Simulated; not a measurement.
# Glassy 76SiO2-24MgO (mol %) (94 atoms): from LDA to hybrid functionals, part 2 of 4

Wanted: a ladder of functionals for glassy 76SiO2-24MgO (mol %) (94 atoms) at one geometry.

Kohn-Sham DFT, PBE, PAW (set soft_2), plane waves.

The cell: 26 Si, 8 Mg and 60 O. The quench rate of 50 K/ps is orders of magnitude faster than experiment. The starting topology of bonds comes from the classical model. Sampling is at Γ alone, for a cell whose shortest periodic width is 11 Å.

So far. Step 2 (Plane-wave single point): The r.m.s. force component of 1.3 eV/Å and the pressure of 3.4 GPa set the scale for the differences below.

## Step 3: Functional HSE06

HSE06 mixes in a quarter of exact exchange at short range, which counters self-interaction, at a higher cost.

This step: Kohn-Sham DFT, HSE06, PAW (set soft_2), plane waves.

File input.yaml:

```yaml
crystal:
  lattice:
    - [10.79285, 0.0, 0.0]
    - [0.0, 10.79285, 0.0]
    - [0.0, 0.0, 10.79285]
  atoms:
    [... the 94 atom lines of step 2 ...]
kpoints:
  mp_grid: { grid: [1, 1, 1] }
hamiltonian:
  xc: hse06
scf:
  occupations: { method: fixed }
output:
  forces: true
  stress: true
  populations: true
  dos:
    method: { smearing: { sigma: 0.08 } }
    de: 0.1
    projected: { site_lists: { Mg: [Mg], O: [O], Si: [Si] } }
  eigenvalues: true
```

Launch:

```console
$ dft run input.yaml --threads 4 --pin off --max-ram 8192MiB --backend cpu --events-out ev --progress --plain --runs-dir out
```

Log:

```text
Warning: output.stress: scf.convergence.dr2_threshold = 1e-7 eV (the SCF's general default) is looser than the 1.6e-9 eV advised for a printed stress (1e-10 eV for each atom of the cell: 94, of which 16 are counted). What an SCF threshold leaves in a stress goes as its square root, and in the free energy as the threshold itself, and one threshold admits the most on a small cell: [...]
Warning: output.stress: scf.exx.energy_threshold = 1e-6 eV is looser than the 1.6e-7 eV advised for a stress under a hybrid functional (1e-8 eV for each atom of the cell: 94, of which 16 are counted). Every SCF of the exchange loop can meet its threshold on dr2 while the loop round them stops early: [...]
exact exchange: scf.exx.singularity resolves to wigner_seitz, which cuts the screened interaction at the faces of the exchange supercell's Wigner-Seitz cell, so that each pair interacts once, at the shortest of its separations (the periodic images that this leaves out come, [...]
[...]
davidson cushion auto → on  (no smearing: the cushion is to keep the highest requested band from converging to the state above it; pin scf.eigensolver.cushion to override)
Crystal: 94 atoms, lattice volume = 1257.212 Å³
Basis set: ecut = 420 eV, 24573 PW (Γ), exchange–correlation on 150×150×150 points (8 copies of the dense FFT grid, shifted against one another)
Bands: 366, of which v1, the nominal top of the filled ones, is band 272 counted from 1 (271 counted from 0)
Symmetry: 1 space group operations
[...]
k-points: 1
[...]
SCF iter   1: F=—  HF=-66061.451042 eV  |F-HF|=—  |Δ(HF+E_count)|=         —  Δρ=2.29e-3  dr2=1.09e-1  ethr=1.77e-3  ⟨swp⟩=10.0  Hψ=2039  notcnv=0
[...]
iter 5 solved again at ethr=1.21e-8 eV; its pass at ethr=1.23e-7 eV (dr2=6.60e-5 eV) is discarded
SCF iter   5: F=-66061.459267 eV  HF=-66061.459235 eV  |F-HF|=3.24e-5  |Δ(HF+E_count)|=   4.57e-4  Δρ=9.48e-5  dr2=6.66e-5  ethr=1.21e-8  ⟨swp⟩=3.0  Hψ=1882  notcnv=0
SCF 1 stopped early in 5 iterations: F = -66061.459267 eV  dr2 = 6.66e-5
[...]
Exchange kernel: α = 0.2500, screened, ω = 0.2079 Å⁻¹, Wigner–Seitz truncation, v(0) = 940.3585 eV·Å³, q-mesh 1×1×1, nearest image of the exchange supercell L = 10.79 Å, pair-density grid 54×54×54, without the augmentation charges, whose exchange is taken in its separable form (sized by the pseudopotential files, [...]
Frozen-core exchange: fock
SCF iter   1: F=—  HF=-66071.290033 eV  |F-HF|=—  |Δ(HF+E_count)|=         —  Δρ=6.88e-3  dr2=4.98e-1  ethr=1.22e-7  ⟨swp⟩=12.0  Hψ=2410  notcnv=0
[...]
SCF iter   6: F=—  HF=-66071.271264 eV  |F-HF|=—  |Δ(HF+E_count)|=   2.51e-4  Δρ=1.30e-4  dr2=2.16e-4  ethr=1.22e-7  ⟨swp⟩=4.0  Hψ=1069  notcnv=0
SCF iter   7: F=-66071.271204 eV  HF=-66071.271207 eV  |F-HF|=3.59e-6  |Δ(HF+E_count)|=   5.65e-5  Δρ=2.48e-5  dr2=3.45e-5  ethr=3.42e-8  ⟨swp⟩=4.0  Hψ=889  notcnv=0
SCF 2 stopped early in 7 iterations: F = -66071.271204 eV  dr2 = 3.45e-5
  Residual-converged pass: ⟨swp⟩=4.0  Hψ=1170  notcnv=0  max |occ|·‖R‖ = 4.1e-6 eV (tolerance 6.7e-6 eV)  dr2=3.45e-5  dr2_onsite=3.32e-7  max |Δocc| = 0.0e0
hybrid outer 1: dexx = +1.818e-1 eV, tail = 2.75e-4 eV
[...]
Frozen-core exchange: fock
SCF iter   1: F=—  HF=-66071.268985 eV  |F-HF|=—  |Δ(HF+E_count)|=         —  Δρ=2.78e-5  dr2=5.60e-6  ethr=2.53e-7  ⟨swp⟩=6.0  Hψ=883  notcnv=0
[...]
SCF iter   5: F=-66071.268988 eV  HF=-66071.268988 eV  |F-HF|=1.80e-9  |Δ(HF+E_count)|=   9.81e-9  Δρ=6.50e-7  dr2=4.47e-9  ethr=7.56e-12 (applied; sched 5.88e-12)  ⟨swp⟩=4.0  Hψ=819  notcnv=0
SCF 3 converged in 5 iterations: F = -66071.268988 eV  dr2 = 4.47e-9
[...]
hybrid outer 2: dexx = +1.991e-6 eV, tail = 5.16e-8 eV, Δε = 1.59e-3 eV (about 2.78e-5 eV left of the loop's levels), ΔF = 3.70e-3 eV/Å (tail 3.08e-4)
hybrid SCF converged: 2 outer / 12 inner (+5 warm-up), last move |dexx| = 1.99e-6 eV, tail = 5.16e-8 eV
Stability not checked: this state was not tested for a lower state beside it, because the functional holds exact exchange (a hybrid, or Hartree-Fock), whose exchange loop this test does not read (fock_operator; see scf.lower_state_search)
Free energy (F): -66071.268988 eV
Frozen-core exchange: fock
[...]
Internal energy: -66071.268988 eV  (E = F + TS)
E sigma→0 (E₀):  -66071.268988 eV
Fermi energy:    3.334312 eV
[...]
Σ components = -66071.268988   (vs F -66071.268988, Δ=0.00e0)
--- Forces (eV/Å), atoms counted from 1 ---
  atom   1  Si    -1.75658848     0.63352492    -0.97971149
  atom   2  Si    -1.16199539    -2.52496032    -1.13264171
  atom   3  Si    -2.12770922     0.24312806     0.09746750
  atom   4  Si    -0.41446494    -2.23756584    -1.58526709
[...]
atom  94  O     -1.63188034     1.33983998    -2.00974384
  max |Σ_I F_I| component: 1.41e-4 eV/Å
--- Stress (GPa, compression-positive) ---
       -4.881764       1.010774       1.284347
        1.010778      -1.760208      -0.837151
        1.284344      -0.837157       2.616528
  P = ⅓ Tr σ = -1.3418 GPa (-13.418 kbar)
--- Band table (eV) ---
[...]
--- Löwdin populations: 94 sites ---
  site symbol       q [e]
     0     Si      2.1591
     1     Si      2.1480
     2     Si      2.1626
[...]
93      O      7.0313
  spilling = 0.012240 (of n_electrons = 544.000000)
```

Run time: 2.1 min. Hardware: 4 threads of Intel Xeon 6975P-C (Granite Rapids), shared host; peak memory 3.9 GiB; 8 min of CPU time.

The program notes that the exchange threshold is loose for the stress and the SCF threshold is loose for the stress.

Forces differ from the reference by 161 meV/Å r.m.s., 13 % of their size; the pressure by -4.8 GPa and the gap by +1.6 eV. It took 2.1 min and 17 cycles; the reference's time can't be set against it, since the two runs asked for unlike analyses.

The run gave:

```
free energy                                      : -66071.2690 eV
free energy per atom                             : -702.8858 eV/atom
SCF cycles                                       : 17
pressure                                         : -1.342 GPa
r.m.s. force component                           : 1.24 eV/Å
longest force                                    : 6.055 eV/Å
Fermi energy                                     : 3.334 eV
gap (highest filled to lowest empty level) : 3.869 eV
spilling of the projection                       : 0.01224
```

Length of the force by element and coordination:

```
element  coordination  atoms  mean length of the force (eV/Å)  spread  least  most
     Mg           all      8                             1.06   0.221  0.656  1.39
     Mg             3      3                             1.13   0.167  0.986  1.37
     Mg             4      5                             1.01   0.236  0.656  1.39
      O           all     60                             1.57   0.846  0.225  3.92
      O             2     47                             1.57   0.862  0.225  3.92
      O             3     13                             1.57   0.784  0.622  3.68
     Si           all     26                             2.76    1.14  0.819  6.05
```

Löwdin charges by element and coordination (they lack the spilled electrons, 0.071 e an atom on average):

```
element  coordination  atoms  mean charge (e)  spread  least    most
     Mg           all      8             1.66  0.0179   1.64    1.70
     Mg             3      3             1.68  0.0128   1.66    1.70
     Mg             4      5             1.65  0.0133   1.64    1.67
      O           all     60           -0.898   0.108  -1.11  -0.797
      O             2     47           -0.871  0.0895  -1.07  -0.797
      O             3     13           -0.998   0.109  -1.11  -0.866
     Si           all     26             1.82  0.0373   1.70    1.88
```

Density of states as counts of states in windows of 1 eV (from the Fermi level), total and the larger projections:

```
from (eV)  to (eV)  total   O p  Si p
      -14      -13    0.0   0.0   0.0
      -13      -12    3.8   2.6   0.2
      -12      -11    8.2   5.6   0.4
      -11      -10   12.2   8.6   1.0
      -10       -9   15.0  10.9   1.8
       -9       -8   22.6  17.3   3.8
       -8       -7   27.9  21.8   4.6
       -7       -6   29.2  24.3   2.8
       -6       -5   45.3  39.4   2.9
       -5       -4   60.2  55.2   2.4
       -4       -3   58.8  55.4   1.5
       -3       -2   38.2  36.5   0.7
       -2       -1   30.8  29.5   0.6
       -1        0    7.1   6.8   0.1
        0        1    0.8   0.8   0.0
        1        3    0.0   0.0   0.0
        3        4    2.0   0.1   0.1
        4        5    1.2   0.1   0.1
```

The curve was stored every 0.10 eV, coarse against its broadening of 0.08 eV, so these counts are rough.

With fixed occupations the program's Fermi level is the highest filled level; weight inside the gap is the broadening of levels at its edges.

Between -26 and -14 eV lie 120 more states.

The stored curve holds about 480 of the 544 electrons; the rest, give or take the few that broadening carries across the Fermi level, lie in deeper levels below its range.

The levels nearest the highest filled one (over half full), pooled over k-points and spins:

```
level less the highest filled one (eV)  occupation
                                 -1.19           2
                                 -1.14           2
                                -0.900           2
                                -0.853           2
                                -0.679           2
                                     0           2
                                  3.87           0
                                  5.00           0
                                  5.55           0
                                  5.64           0
                                  5.81           0
                                  6.05           0
```

## Step 4: Functional r2SCAN (500 eV)

The meta-GGA r2SCAN uses the kinetic energy density as well as the density and its gradient. Besides, the cutoff goes from 420 to 500 eV.

This step: Kohn-Sham DFT, r2SCAN, PAW (set soft_2), plane waves.

Changes to input.yaml since step 3:

```diff
@@ -10,3 +10,3 @@
 hamiltonian:
-  xc: hse06
+  xc: r2scan
 scf:
```

Log:

```text
[...]
Crystal: 94 atoms, lattice volume = 1257.212 Å³
Basis set: ecut = 500 eV, 31919 PW (Γ), exchange–correlation on 320×320×320 points (64 copies of the dense FFT grid, shifted against one another)
Bands: 366, of which v1, the nominal top of the filled ones, is band 272 counted from 1 (271 counted from 0)
Symmetry: 1 space group operations
[...]
k-points: 1
[...]
SCF iter   1: F=—  HF=-66247.721197 eV  |F-HF|=—  |Δ(HF+E_count)|=         —  Δρ=7.85e-3  dr2=8.13e-1  dr2_τ=7.38e0  ethr=1.77e-3  ⟨swp⟩=4.0  Hψ=1404  notcnv=0  defer=92
[...]
SCF iter   8: F=—  HF=-66250.161613 eV  |F-HF|=—  |Δ(HF+E_count)|=   1.76e-6  Δρ=8.95e-6  dr2=9.22e-7  dr2_τ=1.08e-7  ethr=8.05e-10  ⟨swp⟩=2.0  Hψ=512  notcnv=0  defer=89
SCF iter   9: F=-66250.161613 eV  HF=-66250.161613 eV  |F-HF|=3.50e-8  |Δ(HF+E_count)|=   8.32e-8  Δρ=2.14e-6  dr2=6.17e-8  dr2_τ=5.96e-9  ethr=1.84e-11  ⟨swp⟩=16.0  Hψ=2717  notcnv=0
SCF 1 converged in 9 iterations: F = -66250.161613 eV  dr2 = 6.17e-8
[...]
SCF converged after 9 iterations
Free energy (F): -66250.161613 eV
[...]
Internal energy: -66250.161613 eV  (E = F + TS)
E sigma→0 (E₀):  -66250.161613 eV
Fermi energy:    4.161163 eV
[...]
Σ components = -66250.161613   (vs F -66250.161613, Δ=0.00e0)
--- Forces (eV/Å), atoms counted from 1 ---
  atom   1  Si    -1.72034310     0.60160269    -0.94829482
  atom   2  Si    -1.12577168    -2.48445267    -1.08176792
  atom   3  Si    -2.12312077     0.26955807     0.05923554
  atom   4  Si    -0.34189871    -2.23389198    -1.60093388
[...]
atom  94  O     -1.65429016     1.35222314    -2.10438699
  max |Σ_I F_I| component: 2.59e-4 eV/Å
--- Stress (GPa, compression-positive) ---
       -4.844771       0.969787       1.282910
        0.969789      -1.699676      -0.817470
        1.282910      -0.817471       2.599479
  P = ⅓ Tr σ = -1.3150 GPa (-13.150 kbar)
--- Band table (eV) ---
[...]
--- Löwdin populations: 94 sites ---
  site symbol       q [e]
     0     Si      2.1561
     1     Si      2.1450
     2     Si      2.1606
[...]
93      O      7.0299
  spilling = 0.012103 (of n_electrons = 544.000000)
```

Run time: 19 s. Hardware: 4 threads; peak memory 3.3 GiB; 73 s of CPU time.

Forces differ from the reference by 132 meV/Å r.m.s., 10 % of their size; the pressure by -4.7 GPa and the gap by +0.54 eV. It took 19 s and 9 cycles; the reference's time can't be set against it, since the two runs asked for unlike analyses.

## Step 5: Functional LDA

LDA has no gradient correction and tends to overbind.

This step: Kohn-Sham DFT, LDA, PAW (set soft_2), plane waves.

Changes to input.yaml since step 4:

```diff
@@ -10,3 +10,3 @@
 hamiltonian:
-  xc: r2scan
+  xc: lda
 scf:
```

Log:

```text
[...]
Crystal: 94 atoms, lattice volume = 1257.212 Å³
Basis set: ecut = 420 eV, 24573 PW (Γ)
Bands: 366, of which v1, the nominal top of the filled ones, is band 272 counted from 1 (271 counted from 0)
Symmetry: 1 space group operations
[...]
k-points: 1
[...]
SCF iter   1: F=—  HF=-64452.527185 eV  |F-HF|=—  |Δ(HF+E_count)|=         —  Δρ=1.36e-2  dr2=2.13e0  ethr=1.77e-3  ⟨swp⟩=4.0  Hψ=1404  notcnv=0  defer=92
[...]
SCF iter   9: F=—  HF=-64451.870132 eV  |F-HF|=—  |Δ(HF+E_count)|=   7.28e-7  Δρ=7.35e-6  dr2=5.51e-7  ethr=1.92e-10  ⟨swp⟩=2.0  Hψ=516  notcnv=0  defer=89
SCF iter  10: F=-64451.870131 eV  HF=-64451.870131 eV  |F-HF|=7.82e-9  |Δ(HF+E_count)|=   6.81e-8  Δρ=1.17e-6  dr2=2.12e-8  ethr=1.84e-11  ⟨swp⟩=16.0  Hψ=2454  notcnv=0
SCF 1 converged in 10 iterations: F = -64451.870131 eV  dr2 = 2.12e-8
[...]
SCF converged after 10 iterations
Free energy (F): -64451.870131 eV
[...]
Internal energy: -64451.870131 eV  (E = F + TS)
E sigma→0 (E₀):  -64451.870131 eV
Fermi energy:    4.125566 eV
[...]
Σ components = -64451.870131   (vs F -64451.870131, Δ=0.00e0)
--- Forces (eV/Å), atoms counted from 1 ---
  atom   1  Si    -1.63602762     0.56575731    -0.89032126
  atom   2  Si    -1.06682550    -2.40353052    -1.04421561
  atom   3  Si    -2.03322328     0.30385364     0.04661157
  atom   4  Si    -0.30760506    -2.11487437    -1.61655272
[...]
atom  94  O     -1.57018350     1.38716187    -2.11152781
  max |Σ_I F_I| component: 1.45e-4 eV/Å
--- Stress (GPa, compression-positive) ---
       -6.672057       0.943317       1.227013
        0.943317      -3.918823      -0.793529
        1.227013      -0.793529       0.373311
  P = ⅓ Tr σ = -3.4059 GPa (-34.059 kbar)
--- Band table (eV) ---
[...]
--- Löwdin populations: 94 sites ---
  site symbol       q [e]
     0     Si      2.2716
     1     Si      2.2576
     2     Si      2.2759
[...]
93      O      6.9730
  spilling = 0.012490 (of n_electrons = 544.000000)
```

The job ended after 7.8 s (4 threads; peak memory 1.5 GiB; 29 s of CPU time).

Forces differ from the reference by 159 meV/Å r.m.s., 13 % of their size; the pressure by -6.8 GPa and the gap by -0.14 eV.

## Step 6: Functional PBE0

PBE0 mixes in a quarter of exact exchange at all ranges.

This step: Kohn-Sham DFT, PBE0, PAW (set soft_2), plane waves.

Changes to input.yaml since step 5:

```diff
@@ -10,3 +10,3 @@
 hamiltonian:
-  xc: lda
+  xc: pbe0
 scf:
```

Log:

```text
[...]
Crystal: 94 atoms, lattice volume = 1257.212 Å³
Basis set: ecut = 420 eV, 24573 PW (Γ), exchange–correlation on 150×150×150 points (8 copies of the dense FFT grid, shifted against one another)
Bands: 366, of which v1, the nominal top of the filled ones, is band 272 counted from 1 (271 counted from 0)
Symmetry: 1 space group operations
[...]
k-points: 1
[...]
SCF iter   1: F=—  HF=-66061.476547 eV  |F-HF|=—  |Δ(HF+E_count)|=         —  Δρ=2.29e-3  dr2=1.09e-1  ethr=1.77e-3  ⟨swp⟩=10.0  Hψ=2039  notcnv=0
[...]
SCF iter   5: F=-66061.484805 eV  HF=-66061.484773 eV  |F-HF|=3.23e-5  |Δ(HF+E_count)|=   4.58e-4  Δρ=9.47e-5  dr2=6.65e-5  ethr=1.21e-8  ⟨swp⟩=3.0  Hψ=1882  notcnv=0
SCF 1 stopped early in 5 iterations: F = -66061.484805 eV  dr2 = 6.65e-5
[...]
Frozen-core exchange: fock
SCF iter   1: F=—  HF=-66082.312559 eV  |F-HF|=—  |Δ(HF+E_count)|=         —  Δρ=6.54e-3  dr2=4.60e-1  ethr=1.22e-7  ⟨swp⟩=12.0  Hψ=2411  notcnv=0
[...]
SCF iter   6: F=—  HF=-66082.358118 eV  |F-HF|=—  |Δ(HF+E_count)|=   3.06e-4  Δρ=1.23e-4  dr2=2.15e-4  ethr=9.96e-8  ⟨swp⟩=4.0  Hψ=1124  notcnv=0
SCF iter   7: F=-66082.358066 eV  HF=-66082.358069 eV  |F-HF|=2.96e-6  |Δ(HF+E_count)|=   4.96e-5  Δρ=2.46e-5  dr2=1.38e-5  ethr=2.94e-8  ⟨swp⟩=4.0  Hψ=915  notcnv=0
SCF 2 stopped early in 7 iterations: F = -66082.358066 eV  dr2 = 1.38e-5
[...]
hybrid outer 1: dexx = +2.357e-1 eV, tail = 3.14e-4 eV
Frozen-core exchange: fock
SCF iter   1: F=—  HF=-66082.356265 eV  |F-HF|=—  |Δ(HF+E_count)|=         —  Δρ=3.38e-5  dr2=8.51e-6  ethr=2.89e-7  ⟨swp⟩=6.0  Hψ=887  notcnv=0
[...]
SCF iter   5: F=—  HF=-66082.356268 eV  |F-HF|=—  |Δ(HF+E_count)|=   2.78e-8  Δρ=1.06e-6  dr2=1.39e-8  ethr=1.80e-11  ⟨swp⟩=4.0  Hψ=1029  notcnv=0
SCF iter   6: F=-66082.356268 eV  HF=-66082.356268 eV  |F-HF|=2.33e-10  |Δ(HF+E_count)|=   3.48e-9  Δρ=2.68e-7  dr2=7.64e-10  ethr=1.39e-11 (applied; sched 2.09e-12)  ⟨swp⟩=2.0  Hψ=806  notcnv=0
SCF 3 converged in 6 iterations: F = -66082.356268 eV  dr2 = 7.64e-10
[...]
Free energy (F): -66082.356269 eV
Frozen-core exchange: fock
[...]
Internal energy: -66082.356269 eV  (E = F + TS)
E sigma→0 (E₀):  -66082.356269 eV
Fermi energy:    2.924708 eV
[...]
Σ components = -66082.356269   (vs F -66082.356269, Δ=0.00e0)
--- Forces (eV/Å), atoms counted from 1 ---
  atom   1  Si    -1.75438762     0.63605638    -0.97808190
  atom   2  Si    -1.16238605    -2.52952134    -1.13464879
  atom   3  Si    -2.12501879     0.24156947     0.09849245
  atom   4  Si    -0.41750980    -2.23086114    -1.57659869
[...]
atom  94  O     -1.62269139     1.33385216    -1.99947561
  max |Σ_I F_I| component: 3.67e-4 eV/Å
--- Stress (GPa, compression-positive) ---
       -4.973530       1.011379       1.282635
        1.011385      -1.847629      -0.835660
        1.282629      -0.835665       2.525713
  P = ⅓ Tr σ = -1.4318 GPa (-14.318 kbar)
--- Band table (eV) ---
[...]
--- Löwdin populations: 94 sites ---
  site symbol       q [e]
     0     Si      2.1592
     1     Si      2.1480
     2     Si      2.1627
[...]
93      O      7.0313
  spilling = 0.012236 (of n_electrons = 544.000000)
```

Elapsed: 2.2 min, on 4 threads; peak memory 3.9 GiB.

Forces differ from the reference by 165 meV/Å r.m.s., 13 % of their size; the pressure by -4.9 GPa and the gap by +2.4 eV. It took 2.2 min and 18 cycles; the reference's time can't be set against it, since the two runs asked for unlike analyses.

[end of part 2 of 4]

[Logs are printed without paths, hosts, clocks, repeated set-up lines and the standing remarks that a program may print on its own settings, such as how far it seeks lower states.]

[Hosts, paths, dates, database ids (printed as entryN), source tags and the programs' standing remarks are cut or masked in the printed files.]
